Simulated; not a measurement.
# Ce5ZrS6 (Ce on 83 % of the Zr sites, one arrangement): spectral function in the small cell's zone, part 3 of 3

How much of the parent's band structure survives the second element in Ce5ZrS6 (Ce on 83 % of the Zr sites, one arrangement)? Spin–orbit coupling is left out of the bands unless a step names it.

DFT, PBE+U, plane-wave PAW, default files, scalar-relativistic.

So far. Step 3 (Unfolding onto the small cell): The largest force component on a free atom is 0.040 eV/Å, a little over the usual target of 0.03 eV/Å. At the Fermi level the DOS is 5.38 states/eV a cell, and on the broadened curves Ce 5d holds 52 % of the total there.

The structure was built from a prototype and need not be the compound's stable phase.

In doubt: a part-filled 4f shell, where there is one, can sit in one of many states, so energies may not be the lowest and differences between runs may mislead; derivatives with an open 4f shell can jump between states, which bears on forces and vibrations.

**4. Other settings**

This step: DFT, PBE+U, plane-wave PAW, default files, scalar-relativistic; changed: scf.occupations.method = "tetrahedron_uncorrected", hamiltonian.hubbard = {"sites": [{"species": "Zr", "l": "d", "u_eff": 1.0}], "double_counting": "amf"}, scf.algorithm = "density_mixing".

Some settings are changed to see whether the read-outs move.

File input.yaml:

```yaml
crystal:
  lattice:
    - [2.856, -2.856, -5.712]
    - [2.856, 5.712, 2.856]
    - [2.856, -2.856, 5.712]
  atoms:
    - { symbol: Ce, position: [0.6666666667, 0.3333333333, 0.0], spin: 1.0 }
    - { symbol: Ce, position: [0.5006532196, 0.0013064393, 0.5], spin: 1.0 }
    - { symbol: Ce, position: [0.8326801137, 0.6653602274, 0.5], spin: 1.0 }
    - { symbol: Ce, position: [-0.0049238368, -0.0098476736, 0.0], spin: 1.0 }
    - { symbol: Ce, position: [0.3382571701, 0.6765143402, 0.0], spin: 1.0 }
    - { symbol: Zr, position: [0.1666666667, 0.3333333333, 0.5] }
    - { symbol: S, position: [0.771391364, 0.0164031984, 0.2631827799] }
    - { symbol: S, position: [0.5619419693, 0.6502634683, 0.7368172201] }
    - { symbol: S, position: [0.9313362314, 0.3333333333, 0.7431446336] }
    - { symbol: S, position: [0.088321499, 0.6502634683, 0.2631827799] }
    - { symbol: S, position: [0.401997102, 0.3333333333, 0.2568553664] }
    - { symbol: S, position: [0.2450118344, 0.0164031984, 0.7368172201] }
magnetization:
  spin_polarized: true
kpoints:
  mp_grid: { grid: [4, 4, 4] }
scf:
  occupations: { method: tetrahedron_uncorrected }
  n_extra_bands: 15
  algorithm: density_mixing
hamiltonian:
  xc: pbe
  pseudopotentials: { kind: paw }
  hubbard: { sites: [{ species: Zr, l: d, u_eff: 1.0 }], double_counting: amf }
output:
  forces: true
  stress: true
  eigenstates:
    kpoints:
      - [0.0, 0.0, 0.0]
      - [-0.125, 0.25, -0.125]
      - [-0.25, 0.5, -0.25]
      - [-0.375, -0.25, -0.375]
      - [-0.5, 0.0, -0.5]
      - [0.4375, 0.125, -0.3125]
      # [... 11 more points ...]
      - [-0.25, 0.25, -0.25]
      - [-0.375, 0.125, -0.375]
    e_range: [-9.0, 7.0]
    unfold: { supercell_matrix: [[-2, 0, 1], [1, 0, 1], [0, 2, -1]] }
```

The run is started by

```bash
$ dft run input.yaml --threads 4 --pin off --max-ram 12288MiB --backend cpu --events-out ev --progress --plain --runs-dir out
```

Numbers of over 12 decimals in the logs are rounded to 6 here.

Log:

```text
[...]
Crystal: 12 atoms, lattice volume = 279.548 Å³
Basis set: ecut = 420 eV, 5487 PW (Γ), exchange–correlation on 96×96×96 points (8 copies of the dense FFT grid, shifted against one another)
Bands: 69, of which v1, the nominal top of the filled ones, is band 54 counted from 1 (53 counted from 0)
Symmetry: 4 space group operations
[...]
k-points: 24 of 64
[...]
Starting moments: Σ|m| = 5 μB on 5 of 12 sites
[...]
SCF iter   1: F=—  HF=-42507.452821 eV  |F-HF|=—  |Δ(HF+E_count)|=         —  Δρ=8.86e-2 (↑8.86e-2 ↓8.50e-2)  dr2=5.14e1  dr2_m=8.83e-1  M=0.973 μB ∫|m|=1.181 μB  β_m=0.30  ethr=3.10e-3  ⟨swp⟩=8.1  Hψ=15667  notcnv=0  defer=26
[...]
SCF iter  12: F=—  HF=-42497.185923 eV  |F-HF|=—  |Δ(HF+E_count)|=   8.56e-2  Δρ=1.47e-2 (↑1.47e-2 ↓9.20e-3)  dr2=1.84e0  dr2_m=1.07e-1  M=2.519 μB ∫|m|=2.860 μB  β_m=0.30  ethr=3.10e-3  ⟨swp⟩=7.8  Hψ=7244  notcnv=0  defer=244
[...]
spin-set hold released at iteration 12 (site moments contracting): the magnetisation degrees of freedom join the quasi-Newton model from the next iteration; the mixer history was flushed
SCF iter  13: F=—  HF=-42499.788525 eV  |F-HF|=—  |Δ(HF+E_count)|=    2.60e0  Δρ=2.31e-1 (↑2.31e-1 ↓2.92e-2)  dr2=2.79e2  dr2_m=2.78e1  M=5.504 μB ∫|m|=5.780 μB  β_m=0.05  ethr=1.70e-3  ⟨swp⟩=9.1  Hψ=11950  notcnv=0  defer=380  recentre
[...]
SCF iter  57: F=-42497.323623 eV  HF=-42497.323623 eV  |F-HF|=3.62e-8  |Δ(HF+E_count)|=   4.35e-7  Δρ=2.06e-6 (↑2.06e-6 ↓1.46e-6)  dr2=3.71e-8  dr2_m=2.82e-9  M=0.525 μB ∫|m|=3.596 μB  ethr=7.23e-11  ⟨swp⟩=3.4  Hψ=11636  notcnv=0
SCF 1 converged in 57 iterations: F = -42497.323623 eV  dr2 = 3.71e-8
[...]
SCF converged after 57 iterations
Magnetization: 0.5248 μB (54.2624 up, 53.7376 down)
Absolute magnetization: 3.5957 μB (∫|ρ↑−ρ↓|, with the PAW one-centre terms)
[...]
Per-site moments (μB) at R_I (Å): [(0.612859, 1.181710), (-0.610847, 1.179539), (-0.610847, 1.179539), (0.587539, 1.180727), (0.587539, 1.180727), (-0.046554, 1.118046), (-0.00279901, 1.118046), (-0.00279901, 1.118046), (-0.00294968, 1.127458), (-0.00279901, 1.118046), (-0.00294968, 1.127458), (-0.00279901, 1.118046)]
Free energy (F): -42497.323623 eV
[...]
Internal energy: -42497.322174 eV  (E = F + TS)
E sigma→0 (E₀):  -42497.323623 eV
Entropy (-TS):   -0.001448 eV (-0.121 meV/atom)
Fermi energy:    12.536691 eV
[...]
DFT+U double counting: amf (around mean field; hamiltonian.hubbard.double_counting)
--- Forces (eV/Å), atoms counted from 1 ---
  atom   1  Ce     0.00000000    -0.00000000     0.00000000
  atom   2  Ce    -0.00114828    -0.00114828     0.00000000
  atom   3  Ce     0.00114828     0.00114828     0.00000000
  atom   4  Ce     0.05147331     0.05147331     0.00000000
  atom   5  Ce    -0.05147331    -0.05147331     0.00000000
  atom   6  Zr     0.00000000     0.00000000     0.00000000
  atom   7  S     -0.22063260     0.00428004    -0.00021533
  atom   8  S      0.22063260    -0.00428004     0.00021533
  atom   9  S      0.00431035    -0.00431035     0.18653767
  atom  10  S     -0.00428004     0.22063260    -0.00021533
  atom  11  S     -0.00431035     0.00431035    -0.18653767
  atom  12  S      0.00428004    -0.22063260     0.00021533
  max |Σ_I F_I| component: 2.78e-17 eV/Å
--- Stress (GPa, compression-positive) ---
       -4.082275      -0.070814       0.109149
       -0.070814      -4.082275      -0.109149
        0.109146      -0.109146      -3.963578
  P = ⅓ Tr σ = -4.0427 GPa (-40.427 kbar)
--- Band table (eV; the first three rows and the last of 48) ---
  k-point 0 ↑: bands = [... 50 lower, 12.3144, 12.3507, 12.4108, 12.4781, 12.5110, 12.5123, 12.5920, 12.6030, ... 11 higher]
  k-point 1 ↑: bands = [... 50 lower, 12.2750, 12.3130, 12.3903, 12.4780, 12.5165, 12.5914, 12.5914, 12.6159, ... 11 higher]
  k-point 2 ↑: bands = [... 50 lower, 12.2691, 12.3078, 12.4195, 12.4973, 12.4995, 12.5288, 12.5877, 12.6046, ... 11 higher]
  k-point 23 ↓: bands = [... 50 lower, 11.7158, 12.3194, 12.3603, 12.4048, 12.6353, 12.6416, 12.7158, 12.7309, ... 11 higher]
Occupation matrices written to <dir>
```

Wall time 2 min (4 threads of Intel Xeon Platinum 8375C at 2.90GHz (Ice Lake), shared host); peak memory 1.7 GiB.

Numbers from this step:

- free energy: -42497.3236 eV
- smearing term TS: 0.001448 eV
- Fermi energy: 12.54 eV
- magnetization: 0.5248 μB
- absolute magnetization: 3.596 μB
- symmetry operations: 4
- pressure: -4.043 GPa

A(k,E), total, spin up over k along the path and E. Zero: Fermi level.

Values in eV⁻¹, 12 rows by 16 columns, each cell a mean:
```
0.1 0.0 0.0 0.0 0.1 0.1 0.1 0.1 0.1 0.1 0.1 0.1 0.1 0.1 0.1 0.0
2.7 2.4 2.3 2.4 2.4 2.7 2.7 2.4 2.9 3.0 3.1 3.5 3.2 2.5 2.4 2.4
1.5 0.7 0.4 0.4 0.9 1.4 1.1 1.5 1.5 1.1 0.7 0.7 0.8 1.3 1.0 0.4
0.1 0.6 0.8 0.4 0.4 0.1 0.0 0.1 0.1 0.1 0.1 0.0 0.1 0.0 0.5 0.4
0.1 0.0 0.4 0.5 0.1 0.0 0.0 0.0 0.1 0.0 0.0 0.0 0.0 0.0 0.0 0.6
2.3 1.5 1.7 1.2 0.1 0.1 0.2 0.6 2.0 0.3 0.0 0.0 0.0 0.1 0.1 1.3
0.5 1.0 0.9 1.7 2.2 1.7 1.0 2.0 0.9 2.3 0.6 0.3 0.7 1.5 2.0 1.5
0.2 0.5 1.0 0.3 1.0 1.6 1.6 0.5 0.1 0.7 2.1 2.2 1.8 1.5 1.0 0.4
0.1 0.2 0.1 0.1 0.1 0.2 0.7 0.3 0.1 0.1 0.8 0.9 0.9 0.2 0.1 0.1
0.0 0.0 0.0 0.0 0.0 0.0 0.0 0.0 0.0 0.0 0.1 0.4 0.1 0.0 0.0 0.0
0.0 0.0 0.0 0.0 0.0 0.0 0.0 0.0 0.0 0.0 0.0 0.0 0.0 0.0 0.0 0.0
0.0 0.0 0.0 0.0 0.0 0.0 0.0 0.0 0.0 0.0 0.0 0.0 0.0 0.0 0.0 0.0
```
Columns: k along the path (Å⁻¹) from 0 to 4.94 (not evenly spaced); rows upwards: E (eV) from -8.7 to 1.61.

Peaks of A(k,E) at the labelled points: for each region the eleven nearest the zero at most, each over 6 % of that point's highest, and the highest may be left out; weight and spread sum the levels within three half widths or 0.3 eV, so near peaks share levels. Peaks of the spectral function, the first 40 of 51 rows:

```csv
point,weight on,E (eV),A (1/eV),weight near the peak,rms spread of levels (eV)
Γ,total,-3.28,34.95,5.605,0.007
Γ,total,-0.38,3.016,1.529,0.086
Γ,total,-0.2,7.763,6.05,0.118
Γ,total,0,21.31,7.316,0.135
Γ,total,0.24,9.944,6.687,0.136
X,total,-4.36,5.685,1.647,0.156
X,total,-4.08,4.228,2.072,0.227
X,total,-3.8,3.839,1.208,0.131
X,total,-3.44,15.8,3.42,0.031
X,total,-1.96,11.38,1.861,0.007
X,total,-0.04,2.693,1.975,0.099
X,total,0.26,11.27,4.315,0.115
X,total,0.32,10.92,4.315,0.115
X,total,0.48,5.233,3.829,0.099
U,total,-4.74,5.683,1.667,0.093
U,total,-4.6,5.161,2.214,0.163
U,total,-4.34,5.056,3.776,0.191
U,total,-4.16,8.928,3.595,0.138
U,total,-4.06,7.274,3.595,0.138
U,total,-3.88,3.019,2.487,0.13
U,total,-3.7,1.503,0.765,0.104
U,total,-0.76,10.55,1.72,0.037
U,total,-0.3,1.666,0.391,0.11
U,total,0.24,11.56,4.784,0.129
U,total,0.48,5.057,3.356,0.095
K,total,-5.02,3.665,1.46,0.137
K,total,-4.76,5.079,2.382,0.2
K,total,-4.48,7.357,2.884,0.176
K,total,-4.26,5.648,3.629,0.201
K,total,-4.04,8.368,2.825,0.175
K,total,-3.76,4.808,1.838,0.14
K,total,-0.78,9.893,1.729,0.016
K,total,-0.24,1.621,0.849,0.091
K,total,0.08,6.251,4.096,0.125
K,total,0.24,12.12,4.531,0.128
L,total,-6.18,10.56,1.705,0.001
L,total,-5.42,1.549,0.31,0.091
L,total,-4.86,22.98,3.652,0.004
L,total,-0.04,6.255,4.181,0.106
L,total,0.24,16.49,6.967,0.143
```

Levels are drawn here with a half width of 0.05 eV, so heights of A(k,E) don't compare between steps with other widths.

**5. What came out**

| Property | Result |
| --- | --- |
| least gap of the main run, on its meshes and path | under 0.05 eV or none |
| weight of the stored levels near the edges (6 eV each way at most) held by levels of under half a state | 42 %, in 22.0 levels a point |
| strongest listed peak within 13 eV of the zero, at 1486.7 eV | 3.0 eV binding, mostly Ce 4f |
| strongest listed peak within 13 eV of the zero, at 21.2 eV | 4.7 eV binding, mostly S 3p |
| Ce 4f centre of the filled part | -3.05 eV (1.1 states an atom) |

In Ce5ZrS6 (Ce on 83 % of the Zr sites, one arrangement), 29 % of the unfolded weight of the stored levels near the edges (6 eV each way at most) lies in levels of weight 0.8 or more, which follow one band of the small cell, and 42 % in levels under 0.5 (counting the strongest levels, 40 or so a point); close or degenerate levels can share a band's weight without a visible splitting, and the cell has no clear gap on its mesh. At 21.2 eV the valence spectrum has its highest listed peaks within 10.8 eV at 0.5 eV (Ce 5d) and 4.7 eV (S 3p). At 1486.7 eV the valence spectrum has its highest listed peaks within 13 eV at 0.5 eV (Ce 5d), 1.4 eV (Ce 5d), 3.0 eV (Ce 4f) and 4.6 eV (mixed, S 3p leading), and the deeper Ce 5p line at 18.1 eV is higher still (without the spin–orbit splitting that a measurement shows). The shell named is the one with most of the intensity, cross sections included, not always the one with most states there. The state is magnetic, reached from one typed start; no other magnetic start was tried. Band theory can't give the multiplets or the screened and unscreened peaks that open f shells show in photoemission, so the f part is a rough guide. Spin–orbit coupling is left out, which matters for the heavy atoms here. Point labels of the unfolded spectra are those of the small cell's ideal zone; band tables of other cells use their own zones, and a strained cell shifts the points a little. One cell of 12 atoms and one direction of each star were sampled; over many such cells the split levels would merge into broadened bands.

[Logs are printed without paths, hosts, clocks, repeated set-up lines and the standing remarks that a program may print on its own settings, such as how far it seeks lower states.]

[Hosts, paths, dates, database ids (printed as entryN), source tags and the programs' standing remarks are cut or masked in the printed files.]

[Maps of the electrostatic potential energy from the program leave out the sawtooth potential of an applied field or a dipole correction, so their vacuum need not be flat; work functions include it.]
